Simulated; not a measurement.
# Rh(111) / 6.0 Å vacuum / Zn(0001): current against voltage, part 2 of 2

Wanted: I(V), the biased transmission and the potential profile of Rh(111) / 6.0 Å vacuum / Zn(0001).

unnamed code; plane-wave DFT, PBEsol, PAW files; density and current solved under bias between two reservoirs (Landauer), atoms on ideal sites; PAW set soft_1 (the session's first sound run).

So far. Step 2 (Under bias): The biased cycles converged, and the potential of a lead differs from one period to the next by at most 55 meV, more than the few hundredths of an eV wanted.

### 4. The same junction, with changed settings: output.current_voltage.temperature = 600.0

A repeat with a changed input, to see how far the result depends on it.

This step: plane-wave DFT, PBEsol, PAW files; density and current solved under bias between two reservoirs (Landauer), atoms on ideal sites; changed: output.current_voltage.temperature = 600.0; PAW set soft_1.

The input, input.yaml:

```yaml
crystal:
  lattice:
    - [2.6891977995, 0.0, 0.0]
    - [-1.3445988998, 2.3289136102, 0.0]
    - [0.0, 0.0, 68.4396744027]
  atoms:
    - { symbol: Rh, position: [0.0, 0.0, 0.1022798554] }
    - { symbol: Rh, position: [0.3333333333, 0.6666666667, 0.1343624278] }
    - { symbol: Rh, position: [0.6666666667, 0.3333333333, 0.1664450002] }
    - { symbol: Rh, position: [0.0, 0.0, 0.1985275726] }
    - { symbol: Rh, position: [0.3333333333, 0.6666666667, 0.230610145] }
    - { symbol: Rh, position: [0.6666666667, 0.3333333333, 0.2626927174] }
    - { symbol: Rh, position: [0.0, 0.0, 0.2947752898] }
    - { symbol: Rh, position: [0.3333333333, 0.6666666667, 0.3268578621] }
    - { symbol: Rh, position: [0.6666666667, 0.3333333333, 0.3589404345] }
    - { symbol: Rh, position: [0.0, 0.0, 0.3910230069] }
    - { symbol: Rh, position: [0.3333333333, 0.6666666667, 0.4231055793] }
    - { symbol: Rh, position: [0.6666666667, 0.3333333333, 0.4551881517] }
    - { symbol: Zn, position: [0.6666666667, 0.3333333333, 0.5428565992] }
    - { symbol: Zn, position: [0.3333333333, 0.6666666667, 0.5783429537] }
    - { symbol: Zn, position: [0.6666666667, 0.3333333333, 0.6138293083] }
    - { symbol: Zn, position: [0.3333333333, 0.6666666667, 0.6493156628] }
    - { symbol: Zn, position: [0.6666666667, 0.3333333333, 0.6848020174] }
    - { symbol: Zn, position: [0.3333333333, 0.6666666667, 0.7202883719] }
    - { symbol: Zn, position: [0.6666666667, 0.3333333333, 0.7557747265] }
    - { symbol: Zn, position: [0.3333333333, 0.6666666667, 0.791261081] }
    - { symbol: Zn, position: [0.6666666667, 0.3333333333, 0.8267474355] }
    - { symbol: Zn, position: [0.3333333333, 0.6666666667, 0.8622337901] }
    - { symbol: Zn, position: [0.6666666667, 0.3333333333, 0.8977201446] }
kpoints:
  mp_grid: { grid: [8, 8, 1] }
hamiltonian:
  xc: pbesol
  pseudopotentials: { kind: paw, paw: { folder: soft_1 }, xc_functional: pbe }
scf:
  occupations: { method: fermi_dirac, width: 0.1 }
  max_iter: 80
output:
  current_voltage:
    leads: [[5, 6], [16, 18]]
    bias: [0.5, -0.5, 1.0, -1.0]
    kmesh: [18, 18]
    de: 0.036
    electrode_ends: [11, 12]
    temperature: 600.0
  write_potential: true
  write_density: true
  volumetric_format: npy
```

The run is started by

```console
> dft run input.yaml --threads 4 --pin off --max-ram 15360MiB --backend cpu --events-out ev --progress --plain --runs-dir out
```

Numbers of over 12 decimals in the logs are rounded to 6 here.

What it wrote:

```text
[...]
Crystal: 23 atoms, lattice volume = 428.631 Å³
Basis set: ecut = 420 eV, 8515 PW (Γ)
Bands: 202, of which v1, the nominal top of the filled ones, is band 168 counted from 1 (167 counted from 0)
Symmetry: 6 space group operations
[...]
k-points: 10 of 64 (time reversal used)
[...]
SCF iter   1: F=—  HF=-112164.017300 eV  |F-HF|=—  |Δ(HF+E_count)|=         —  Δρ=7.33e-2  dr2=2.26e3  ethr=3.10e-3  ⟨swp⟩=7.5  Hψ=9310  notcnv=0  defer=52
[...]
SCF iter  13: F=-112152.893315 eV  HF=-112152.893315 eV  |F-HF|=9.84e-8  |Δ(HF+E_count)|=   4.28e-9  Δρ=3.40e-6  dr2=9.28e-8  ethr=2.98e-11  ⟨swp⟩=14.3  Hψ=9259  notcnv=0
SCF 1 converged in 13 iterations: F = -112152.893315 eV  dr2 = 9.28e-8
[...]
bias +0 V, iteration  1: dr2 5.44e-2 eV, mean Fermi level 11.6698 eV
bias +0 V, iteration  2: dr2 1.86e-3 eV, mean Fermi level 11.6703 eV
bias +0 V, iteration  3: dr2 1.10e-3 eV, mean Fermi level 11.6703 eV
bias +0 V, iteration  4: dr2 7.65e-5 eV, mean Fermi level 11.6704 eV
bias +0 V, iteration  5: dr2 9.72e-6 eV, mean Fermi level 11.6705 eV
bias +0 V, iteration  6: dr2 1.30e-6 eV, mean Fermi level 11.6705 eV
bias +0 V, iteration  7: dr2 2.10e-7 eV, mean Fermi level 11.6705 eV
bias +0 V, iteration  8: dr2 3.18e-8 eV, mean Fermi level 11.6705 eV
bias +0.5 V, iteration  1: dr2 3.11e2 eV, mean Fermi level 11.5046 eV
bias +0.5 V, iteration  2: dr2 2.03e1 eV, mean Fermi level 11.6104 eV
bias +0.5 V, iteration  3: dr2 1.08e0 eV, mean Fermi level 11.6526 eV
bias +0.5 V, iteration  4: dr2 1.17e-1 eV, mean Fermi level 11.6631 eV
bias +0.5 V, iteration  5: dr2 2.56e-5 eV, mean Fermi level 11.6695 eV
bias +0.5 V, iteration  6: dr2 3.21e-5 eV, mean Fermi level 11.6701 eV
bias +0.5 V, iteration  7: dr2 2.00e-5 eV, mean Fermi level 11.6702 eV
bias +0.5 V, iteration  8: dr2 1.28e-6 eV, mean Fermi level 11.6702 eV
bias +0.5 V, iteration  9: dr2 2.29e-7 eV, mean Fermi level 11.6702 eV
bias +0.5 V, iteration 10: dr2 5.85e-8 eV, mean Fermi level 11.6702 eV
bias -0.5 V, iteration  1: dr2 2.74e-4 eV, mean Fermi level 11.6706 eV
bias -0.5 V, iteration  2: dr2 7.36e-5 eV, mean Fermi level 11.6710 eV
bias -0.5 V, iteration  3: dr2 1.49e-5 eV, mean Fermi level 11.6718 eV
bias -0.5 V, iteration  4: dr2 5.83e-6 eV, mean Fermi level 11.6718 eV
bias -0.5 V, iteration  5: dr2 1.24e-6 eV, mean Fermi level 11.6718 eV
bias -0.5 V, iteration  6: dr2 2.38e-7 eV, mean Fermi level 11.6719 eV
bias -0.5 V, iteration  7: dr2 1.58e-8 eV, mean Fermi level 11.6719 eV
bias +1 V, iteration  1: dr2 1.22e-3 eV, mean Fermi level 11.6678 eV
bias +1 V, iteration  2: dr2 2.02e-4 eV, mean Fermi level 11.6686 eV
bias +1 V, iteration  3: dr2 3.75e-5 eV, mean Fermi level 11.6695 eV
bias +1 V, iteration  4: dr2 4.28e-6 eV, mean Fermi level 11.6696 eV
bias +1 V, iteration  5: dr2 4.04e-7 eV, mean Fermi level 11.6696 eV
bias +1 V, iteration  6: dr2 4.98e-8 eV, mean Fermi level 11.6696 eV
bias -1 V, iteration  1: dr2 3.75e-3 eV, mean Fermi level 11.6708 eV
bias -1 V, iteration  2: dr2 5.70e-4 eV, mean Fermi level 11.6699 eV
bias -1 V, iteration  3: dr2 7.71e-5 eV, mean Fermi level 11.6709 eV
bias -1 V, iteration  4: dr2 4.85e-5 eV, mean Fermi level 11.6713 eV
bias -1 V, iteration  5: dr2 3.72e-6 eV, mean Fermi level 11.6713 eV
bias -1 V, iteration  6: dr2 5.20e-7 eV, mean Fermi level 11.6713 eV
bias -1 V, iteration  7: dr2 1.09e-7 eV, mean Fermi level 11.6714 eV
bias -1 V, iteration  8: dr2 4.35e-8 eV, mean Fermi level 11.6714 eV
transmission: 160 of 1591 steps passed
transmission: 319 of 1591 steps passed
[...]
transmission: 1591 of 1591 steps passed
[...]
SCF converged after 13 iterations
Free energy (F): -112152.893315 eV
[...]
Internal energy: -112152.151481 eV  (E = F + TS)
E sigma→0 (E₀):  -112152.522398 eV
Entropy (-TS):   -0.741834 eV (-32.254 meV/atom)
Fermi energy:    11.668361 eV
[...]
--- Band table (eV; the first three rows and the last of 10) ---
  k-point 0: bands = [... 164 lower, 10.5958, 10.6383, 10.6383, 10.6552, 10.6552, 10.7262, 10.7262, 10.8965, ... 30 higher]
  k-point 1: bands = [... 164 lower, 10.2574, 10.2915, 10.4269, 10.5083, 10.5506, 10.6543, 10.7072, 10.7711, ... 30 higher]
  k-point 2: bands = [... 164 lower, 10.4639, 10.5441, 10.6918, 10.7357, 10.8284, 10.9581, 11.0935, 11.0950, ... 30 higher]
  k-point 9: bands = [... 164 lower, 11.8176, 11.8275, 11.8713, 11.9343, 11.9963, 12.0074, 12.1025, 12.1417, ... 30 higher]
--- Current–voltage curve ---
[...]
electrodes : end at 31.15 and 37.15 Å
  density    : 227 bands, filled at a thermal energy of 1.000e-1 eV; current at 600 K
[...]
-0.5    -2.0680e-7          -1.9589e-7           -2.0680e-7      1.4178e-10     -0.498          -5.59e-3           53.9   7
[...]
-1    -3.8370e-7          -3.4937e-7           -3.8364e-7      5.1712e-11     -0.994          -1.07e-2           54.6   8
  At 0 V the conductance is 4.6693e-7 S, 7.4554e12 S/m².
```

Run time: 13 min. Hardware: 4 threads of Arm Neoverse V1, shared host; peak memory 2.5 GiB.

This step gave:

```yaml
conductance_at_0_v: 7.46e12 S/m²
conductance_at_0_v_per_cell: 0.006026 G₀
current_at_minus_0p5_v: -2.07e-7 A
current_at_1_v: 6.32e-7 A
current_at_minus_1_v: -3.84e-7 A
i_v_at_the_lowest_positive_bias_per_cell: 0.007433 G₀
```

Cell area 6.263 Å². The current through one cell, I by bias:

| bias (V) | current through one cell, I (μA) |
| --- | --- |
| -1.000 | -0.384 |
| -0.500 | -0.207 |
| 0.000 | 0 |
| 0.500 | 0.288 |
| 1.000 | 0.632 |

Curves for up to five of the biases; the window between the two Fermi levels is ±V/2. Table of transmission per spin, zone mean by energy, zero at the mean Fermi level; read off at these points:

| energy (eV) | 0 V | 0.5 V | -0.5 V | 1 V | -1 V |
| --- | --- | --- | --- | --- | --- |
| -1.044 | - | - | - | 0.00301 | 0.00316 |
| -0.972 | - | - | - | 0.00361 | 0.00297 |
| -0.864 | - | - | - | 0.00682 | 0.00307 |
| -0.792 | - | 0.00411 | 0.00375 | 0.00714 | 0.00402 |
| -0.720 | - | 0.00581 | 0.00359 | 0.00533 | 0.00595 |
| -0.612 | - | 0.00630 | 0.00408 | 0.00446 | 0.00431 |
| -0.540 | 0.00434 | 0.00698 | 0.00610 | 0.00537 | 0.00389 |
| -0.468 | 0.00426 | 0.00681 | 0.00718 | 0.00738 | 0.00399 |
| -0.360 | 0.00509 | 0.00537 | 0.00509 | 0.00789 | 0.00411 |
| -0.288 | 0.00853 | 0.00519 | 0.00484 | 0.00841 | 0.00435 |
| -0.252 | 0.00963 | 0.00521 | 0.00481 | 0.0177 | 0.00443 |
| -0.216 | 0.00797 | 0.00525 | 0.00479 | 0.00796 | 0.00448 |
| -0.108 | 0.00643 | 0.00619 | 0.00501 | 0.00641 | 0.00461 |
| -0.036 | 0.00558 | 0.0116 | 0.00515 | 0.00623 | 0.00461 |
| 0.000 | 0.00566 | 0.0108 | 0.00526 | 0.00625 | 0.00466 |
| 0.036 | 0.00585 | 0.00878 | 0.00537 | 0.00627 | 0.00460 |
| 0.108 | 0.00600 | 0.00745 | 0.00566 | 0.00644 | 0.00488 |
| 0.216 | 0.00641 | 0.00651 | 0.00589 | 0.0143 | 0.00510 |
| 0.288 | 0.00670 | 0.00715 | 0.00593 | 0.00979 | 0.00549 |
| 0.360 | 0.00699 | 0.00727 | 0.00615 | 0.00864 | 0.00600 |
| 0.468 | 0.00721 | 0.00766 | 0.00667 | 0.00853 | 0.00672 |
| 0.540 | 0.00729 | 0.00810 | 0.00713 | 0.00914 | 0.00723 |
| 0.612 | - | 0.00856 | 0.00762 | 0.00906 | 0.00776 |
| 0.720 | - | 0.00878 | 0.00842 | 0.00950 | 0.00890 |
| 0.792 | - | 0.00894 | 0.00903 | 0.01000 | 0.00966 |
| 0.864 | - | - | - | 0.0105 | 0.0105 |
| 0.972 | - | - | - | 0.0107 | 0.0121 |
| 1.044 | - | - | - | 0.0109 | 0.0134 |

Table of open channels of the leads at 0 V, zone mean by energy, zero at the Fermi level:

| energy (eV) | channels left | channels right |
| --- | --- | --- |
| -0.540 | 1.78 | 0.781 |
| -0.504 | 1.81 | 0.781 |
| -0.468 | 1.80 | 0.744 |
| -0.432 | 1.83 | 0.762 |
| -0.396 | 1.80 | 0.762 |
| -0.360 | 1.74 | 0.762 |
| -0.324 | 1.74 | 0.744 |
| -0.288 | 1.74 | 0.725 |
| -0.252 | 1.69 | 0.725 |
| -0.216 | 1.67 | 0.725 |
| -0.180 | 1.63 | 0.688 |
| -0.144 | 1.61 | 0.725 |
| -0.108 | 1.65 | 0.725 |
| -0.072 | 1.65 | 0.725 |
| -0.036 | 1.70 | 0.688 |
| 0.000 | 1.78 | 0.664 |
| 0.036 | 1.78 | 0.701 |
| 0.072 | 1.83 | 0.664 |
| 0.108 | 1.94 | 0.701 |
| 0.144 | 1.96 | 0.738 |
| 0.180 | 1.87 | 0.716 |
| 0.216 | 1.94 | 0.725 |
| 0.252 | 1.93 | 0.725 |
| 0.288 | 1.98 | 0.725 |
| 0.324 | 2.06 | 0.799 |
| 0.360 | 2.04 | 0.836 |
| 0.396 | 2.11 | 0.855 |
| 0.432 | 2 | 0.781 |
| 0.468 | 1.87 | 0.781 |
| 0.504 | 1.89 | 0.818 |
| 0.540 | 1.65 | 0.781 |

Hartree potential energy less that at 0 V, planar mean against z:

| z (Å) | 0.5 V (eV) | -0.5 V (eV) | 1 V (eV) | -1 V (eV) |
| --- | --- | --- | --- | --- |
| 0.0 | -0.00645 | -0.00407 | -0.0117 | -0.0077 |
| 2.5 | 0.113 | -0.120 | 0.227 | -0.238 |
| 5.0 | 0.227 | -0.228 | 0.455 | -0.456 |
| 7.5 | 0.249 | -0.248 | 0.498 | -0.499 |
| 10.0 | 0.250 | -0.249 | 0.499 | -0.499 |
| 12.5 | 0.249 | -0.248 | 0.499 | -0.499 |
| 15.0 | 0.249 | -0.249 | 0.498 | -0.499 |
| 17.5 | 0.249 | -0.248 | 0.499 | -0.499 |
| 20.0 | 0.249 | -0.247 | 0.497 | -0.497 |
| 22.5 | 0.249 | -0.248 | 0.498 | -0.498 |
| 25.0 | 0.249 | -0.248 | 0.497 | -0.497 |
| 27.5 | 0.249 | -0.247 | 0.497 | -0.493 |
| 30.0 | 0.248 | -0.247 | 0.496 | -0.488 |
| 32.5 | 0.236 | -0.232 | 0.472 | -0.440 |
| 35.0 | -0.111 | 0.119 | -0.216 | 0.251 |
| 37.5 | -0.245 | 0.246 | -0.489 | 0.491 |
| 40.0 | -0.249 | 0.250 | -0.498 | 0.498 |
| 42.5 | -0.250 | 0.251 | -0.500 | 0.500 |
| 45.0 | -0.250 | 0.251 | -0.499 | 0.499 |
| 47.5 | -0.247 | 0.249 | -0.494 | 0.497 |
| 50.0 | -0.247 | 0.250 | -0.494 | 0.498 |
| 52.5 | -0.250 | 0.250 | -0.500 | 0.499 |
| 55.0 | -0.251 | 0.251 | -0.503 | 0.500 |
| 57.5 | -0.250 | 0.251 | -0.499 | 0.500 |
| 60.0 | -0.248 | 0.252 | -0.496 | 0.502 |
| 62.5 | -0.249 | 0.247 | -0.499 | 0.493 |
| 65.0 | -0.169 | 0.155 | -0.339 | 0.309 |
| 67.5 | -0.0512 | 0.0395 | -0.101 | 0.0789 |

With the changed settings the conductance at 0 V moves by 3.5 % from the earlier run's 7.2e12 S/m².

### 5. Summary of results

```json
{
  "conductance at 0 V": "7.2e12 S/m²",
  "current density at -1 V": "-6.09e12 A/m²",
  "current density at -0.5 V": "-3.29e12 A/m²",
  "current density at 0.5 V": "4.60e12 A/m²",
  "current density at 1 V": "1.01e13 A/m²",
  "voltage drop at 1 V": "0.995 V"
}
```

The junction passes 1.0e13 A/m² at 1 V and has a conductance of 7.2e12 S/m² at 0 V. With 0.0058 G0 per surface cell the junction is in the tunnelling regime. 99.5 % of the bias falls between the cuts in the two leads at 1 V, the rest at the reservoirs. From 0.5 to 1 V in size, I/V changes by a factor of 1.1 on the positive branch (near linear) and 0.93 on the negative one (near linear). The conductance at 0 V is 0.78 times I/V at 0.5 V: the 0 V transmission averaged over ±0.25 eV is 0.0063; the step from there to 0.0074 is the change of the transmission under bias. At ±1 V the current is 1.7 times larger when the lower lead has the higher Fermi level, and the half mesh gives the same sense (1.8). The leads' potential fails to repeat by up to 55 meV, more than the few hundredths of an eV wanted. On every other k-point the current differs by up to 16 % (at 0.5 V), so the mesh isn't converged. Zn(0001) is stretched by 0.92 % in plane to fit Rh(111), at its own atomic volume.

[Logs are printed without paths, hosts, clocks, repeated set-up lines and the standing remarks that a program may print on its own settings, such as how far it seeks lower states.]

[Hosts, paths, dates, database ids (printed as entryN), source tags and the programs' standing remarks are cut or masked in the printed files.]
